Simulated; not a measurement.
# Random zinc-blende (In, Ga, Al)P solid solution: a local change and its effect

Question: what does Sc on an Al site do to the bonds and levels near the site?

Program: an electronic-structure code. Level of theory: Kohn-Sham DFT, PBE, PAW set soft_1, plane waves. Results are calculated unless marked as measured.

**1. Starting point**

The cell holds 64 atoms: 11 Al, 32 P, 11 Ga and 10 In. Its edges and angles: a = 11.188 Å, b = 11.188 Å, c = 11.188 Å, α = 90.0°, β = 90.0°, γ = 90.0°. Zinc-blende lattice (a = 5.594 A, set from the end members), 2 x 2 x 2 cells, metal sites filled at random with 10 In, 11 Ga, 11 Al; not relaxed, displaced by a Gaussian of 0.02 A.

**2. Script and output**

ASE makes the structure inside the script; the seeds are typed, so the same atoms come back each time. Only Γ is sampled; the cell is 11.1 Å or more across in its periodic directions. A smearing of 0.025 eV is typed, for levels that come near the Fermi level; it changes nothing where a wide gap is open. The PAW files are read from a folder beside the script (unnamed code's set soft_1), and the density starts from superposed atoms. Relaxations have a force tolerance of 0.05 eV/Å and at most 120 steps, at fixed cell. The atoms of both cells are relaxed, so that the comparison isn't against displaced atoms; any strain of the cell stays.

Input file local_change.py:

```python
import time
import warnings
from pathlib import Path
import numpy as np
from ase.build import bulk
from ase.geometry import find_mic
import dft as az

warnings.simplefilter("ignore", az.DeckWarning)
u = bulk('InP', 'zincblende', a=5.594, cubic=True)
atoms = u.repeat([2, 2, 2])
rng = np.random.default_rng(1760)
sites = rng.permutation([a.index for a in atoms if a.symbol == 'In'])
new = ['Ga'] * 11 + ['Al'] * 11
for k, e in zip(sites, new): atoms[k].symbol = e
atoms.rattle(0.02, seed=1760)
atoms.wrap()
print("formula", atoms.get_chemical_formula(mode="reduce") if len(atoms) < 20 else atoms.get_chemical_formula())
print("cell (A, deg)", np.round(atoms.cell.cellpar(), 3))

def setup(atoms):
    return (
        az.Crystal.from_ase(atoms)
        .calculation()
        .functional("pbe")
        .pseudopotentials("paw", paw={"folder": "./paw"}, xc_functional="pbe")
        .basis(500)
        .kpoints(1, 1, 1)
        .occupations("fermi_dirac", width=0.025)
    )

def relaxed(atoms):
    steps = []
    calc = setup(atoms).relax(force_tolerance=0.05, max_steps=120).forces()
    keep = lambda event: steps.append(event["data"]) if event["event"] == "relax_step" and event["data"].get("accepted", True) else None
    try:
        az.Session.from_yaml(calc.to_yaml()).plan(threads=4).execute(on_event=keep)
    except az.NonConvergedError as error:
        print("relaxation stopped at the step limit:", str(error).split(". ")[0])
    final = atoms.copy()
    final.set_cell(steps[-1].get("cell_ang", atoms.cell))
    final.positions = steps[-1]["positions_ang"]
    print(f"{len(steps)} steps, energy change {steps[-1]['lagrangian_ev'] - steps[0]['lagrangian_ev']:+.3f} eV, largest force component {steps[-1]['allowed_force_max_ev_ang']:.3f} eV/A", flush=True)
    return final

def gap_of(report):
    e = np.concatenate(report["eigenvalues_ev"]); f = np.concatenate(report["occupations"])
    f = f / f.max()  # a half-filled level counts on both sides, so the gap is then zero
    return e[f > 0.3].max(), e[f < 0.7].min()

site = 26
where = atoms.positions[site].copy()
changed = atoms.copy()
changed[site].symbol = "Sc"
valence = {'In': 13, 'P': 5, 'Al': 3, 'Sc': 11, 'Ga': 13}
results = {}
for name, cell in (("as built", atoms), ("Sc on site 26", changed)):
    start = time.time()
    final = relaxed(cell)
    final.set_constraint()
    out = setup(final).forces().band_table().populations(orbitals="intrinsic").run(threads=4)
    r = out.report
    rows = np.genfromtxt(Path(out.write_results(name.replace(" ", "_"))) / "populations.tsv", dtype=str, comments="#")
    q = np.array([valence[x] for x in final.symbols]) - np.bincount(rows[:, 0].astype(int), weights=rows[:, 4:].astype(float).sum(1))
    homo, lumo = gap_of(r)
    results[name] = r["free_energy_ev"]
    print(f"\n{name}: F = {r['free_energy_ev']:.4f} eV, gap {max(lumo - homo, 0):.3f} eV, moment {r['magnetization_mub']:.2f} muB, largest force {np.linalg.norm(r['forces_ev_ang'], axis=1).max():.3f} eV/A, {time.time() - start:.0f} s")
    centre = final.positions[site] if len(final) == len(atoms) else where
    where = centre
    d = np.linalg.norm(find_mic(final.positions - centre, final.cell)[0], axis=1)
    moved = np.linalg.norm(find_mic(final.positions - cell.positions, final.cell)[0], axis=1)
    print("  nearest the site: atom, distance (A), charge (e), move in the relaxation (A)")
    for a in np.argsort(d)[:9]:
        print(f"  {final.symbols[a]:2s}{a:4d} {d[a]:7.3f} {q[a]:+7.3f} {moved[a]:7.3f}")
    levels = np.sort(np.concatenate(r["eigenvalues_ev"])) - r["fermi_energy_ev"]
    middle = np.searchsorted(levels, 0)
    print("  levels about E_F (eV):", levels[max(middle - 6, 0) : middle + 6].round(2).tolist())
first, second = results.values()
print(f"\nF(changed) - F(as built) = {second - first:.3f} eV (no chemical potentials taken off)")
```

The run is started by

```console
$ python local_change.py
```

The program printed:

```text
formula Al11Ga11In10P32
cell (A, deg) [11.188 11.188 11.188 90.    90.    90.   ]
4 steps, energy change -4.083 eV, largest force component 0.005 eV/A

as built: F = -127709.7555 eV, gap 1.528 eV, moment 0.00 muB, largest force 0.007 eV/A, 80 s
  nearest the site: atom, distance (A), charge (e), move in the relaxation (A)
  Al  26   0.000  +0.420   0.089
  P   63   2.352  -0.364   0.106
  P   61   2.354  -0.369   0.199
  P   27   2.377  -0.371   0.238
  P   25   2.398  -0.338   0.042
  Al  24   3.873  +0.411   0.055
  Al  60   3.926  +0.407   0.052
  Al  62   3.927  +0.414   0.050
  Al  30   3.931  +0.413   0.019
  levels about E_F (eV): [-1.58, -1.55, -1.49, -0.79, -0.78, -0.77, 0.76, 0.8, 0.83, 0.91, 0.99, 1.02]
4 steps, energy change -4.235 eV, largest force component 0.022 eV/A

Sc on site 26: F = -129308.7095 eV, gap 1.525 eV, moment 0.00 muB, largest force 0.032 eV/A, 79 s
  nearest the site: atom, distance (A), charge (e), move in the relaxation (A)
  Sc  26   0.000  +0.865   0.101
  P   63   2.498  -0.443   0.111
  P   61   2.499  -0.449   0.198
  P   27   2.511  -0.462   0.214
  P   25   2.542  -0.446   0.217
  Al  24   3.905  +0.396   0.060
  Ga  28   3.930  +0.098   0.077
  Al  30   3.932  +0.399   0.063
  In  22   3.974  +0.300   0.059
  levels about E_F (eV): [-1.51, -1.49, -1.46, -0.8, -0.79, -0.77, 0.76, 0.82, 0.86, 0.92, 0.96, 0.99]

F(changed) - F(as built) = -1598.954 eV (no chemical potentials taken off)
```

Wall time 2.7 min (4 threads of Arm Neoverse V1, shared host); peak memory 2.3 GiB; 10 min of CPU time.

**3. Outcome**

```
distance to the 4 nearest P                    : 2.370 → 2.512 Å on average
energy difference, no chemical potentials      : -1599.0 eV
charge on the site (intrinsic atomic orbitals) : +0.42 e (Al) → +0.86 e (Sc)
gap on the mesh                                : 1.53 → 1.52 eV
```

**Reading.** With Sc in place of Al the distance from the site to its first shell goes from 2.370 to 2.512 Å for the 4 P. The charges come from a minimal basis that differs from element to element, so they are compared loosely. The distance between filled and empty levels goes from 1.53 to 1.52 eV. The levels of the two cells aren't aligned or projected, so a change can't be laid to the new atom's own level or to a shifted band edge. Only the neutral cell was run, with its images one cell apart, and the energy difference becomes a formation energy only with chemical potentials. Unless the band edges fold onto the sampled k-points, the gap at this level is narrower than the printed one, by up to an eV in wide bands, and a small gap may close. Local and semilocal functionals put gaps too low. The k-sampling is coarse for a crystal this narrow and wasn't tested: gaps can be off by tenths of an eV or more and small forces by their own size; differences on the same mesh are the more reliable part, a hybrid's apart.

[Logs are printed without paths, hosts, clocks, repeated set-up lines and the standing remarks that a program may print on its own settings, such as how far it seeks lower states.]

[Hosts, paths, dates, database ids (printed as entryN), source tags and the programs' standing remarks are cut or masked in the printed files.]

[Scripts of this kind were picked in part by their result: those with far moves, changed bonds, near-zero gaps or large misses at database cells are mostly left out.]
